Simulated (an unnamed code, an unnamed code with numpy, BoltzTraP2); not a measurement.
## ScRhN2 (invented, alpha-NaFeO2 type): Seebeck coefficient, 300 K against p-type doping, fitted and tested on a withheld row

System: ScRhN2 (invented, alpha-NaFeO2 type), 1 Sc, 1 Rh and 2 N in the cell, space group R-3m. Cell as run: a = 4.912, b = 4.912, c = 4.912 Å, angles 37.9, 37.9, 37.9°, 4 atoms. From the study “Band extrema and thermoelectric coefficients of ScRhN2 (invented, alpha-NaFeO2 type)”.

Method: DFT PBEsol, scalar-relativistic, plane waves, PAW (unnamed code). Settings shared by all rows: cutoff 420 eV. Semilocal functionals usually give gaps that are too small, and light masses that are too light along with them. Spin–orbit coupling is left out, which can shift and split bands of the heavier elements. The structure was built on a prototype and is not known to exist; its stability against other structures was not tested.

Boltzmann transport in rigid bands with a constant relaxation time, without phonon drag. Mean of the diagonal.

Computed values, one withheld:

```csv
p-type doping (cm⁻³),"Seebeck coefficient, 300 K (μV/K)"
1.000e17,790.9
1.000e18,596.4
3.000e18,?
1.000e19,399.6
3.000e19,308.3
1.000e20,215.3
3.000e20,144.5
1.000e21,83.1
```

**Question.** Choose a law, fit it, and give the withheld Seebeck coefficient, 300 K (p-type doping = 3.000e18 cm⁻³).

**Law.** For a non-degenerate semiconductor the Seebeck coefficient moves by (k/e) ln 10 = 198 μV/K for each decade of carriers, a straight line in log10 n. Only rows with |S| over 200 μV/K (a picked bound, near the onset of degeneracy) and past any maximum of |S| are used. In symbols, S = c0 + c1 log10 n, with Seebeck coefficient, 300 K in μV/K.

**Fit.** Least squares on 5 rows: the means are 18.6954 for log10 n and 462.1 for the value; the sums about the means are Sxx = 5.76362 and Sxy = -1112.06. So c1 = Sxy/Sxx = -192.945 and c0 = 462.1 − c1 × 18.6954 = 4069.28.

```csv
p-type doping (cm⁻³),log10 n,computed,fit,computed − fit
1.000e17,17,790.9,789.22,1.68
1.000e18,18,596.4,596.27,0.13
1.000e19,19,399.6,403.33,-3.73
3.000e19,19.477,308.3,311.29,-2.99
1.000e20,20,215.3,210.38,4.92
```

The slope is -193 μV/K a decade, 97 % of the non-degenerate 198.

**Prediction.** At p-type doping = 3.000e18 cm⁻³, log10 n = 18.477, so the law predicts 504.24 μV/K. The computed value is 502.1 μV/K, 2.14 below the prediction (0.4 % of it). The row lies between fitted rows, so this is an interpolation. The miss is smaller than the rms residual of the fit, 3.16.

Measured cost of this study's runs, whether or not they are used above (unnamed code, PBEsol, ScRhN2, 4 atoms, cutoff 420 eV), all on 2 threads of AMD EPYC 9R45 (Zen 5), shared host:

| run | k-mesh | dense mesh | runs | wall time |
| --- | --- | --- | --- | --- |
| SCF | 9×9×9 | – | 1 | 0.85 s |
| cell relaxation | 9×9×9 | – | 1 | 5.5 s |
| cell relaxation | 15×15×15 | – | 2 | 11 to 14 s each |
| SCF, dense-mesh levels and bands, from a saved state | 15×15×15 | 18×18×18 | 1 | 6.4 s |
| SCF and states at listed k-points, from a saved state | 15×15×15 | – | 3 | 3.7 to 4.8 s each |

[Launcher and loader lines and one remark on files are left out of these logs.]

[Logs are printed without paths, hosts, clocks, repeated set-up lines and the standing remarks that a program may print on its own settings, such as how far it seeks lower states.]

[Hosts, paths, dates, database ids (printed as entryN), source tags and the programs' standing remarks are cut or masked in the printed files.]
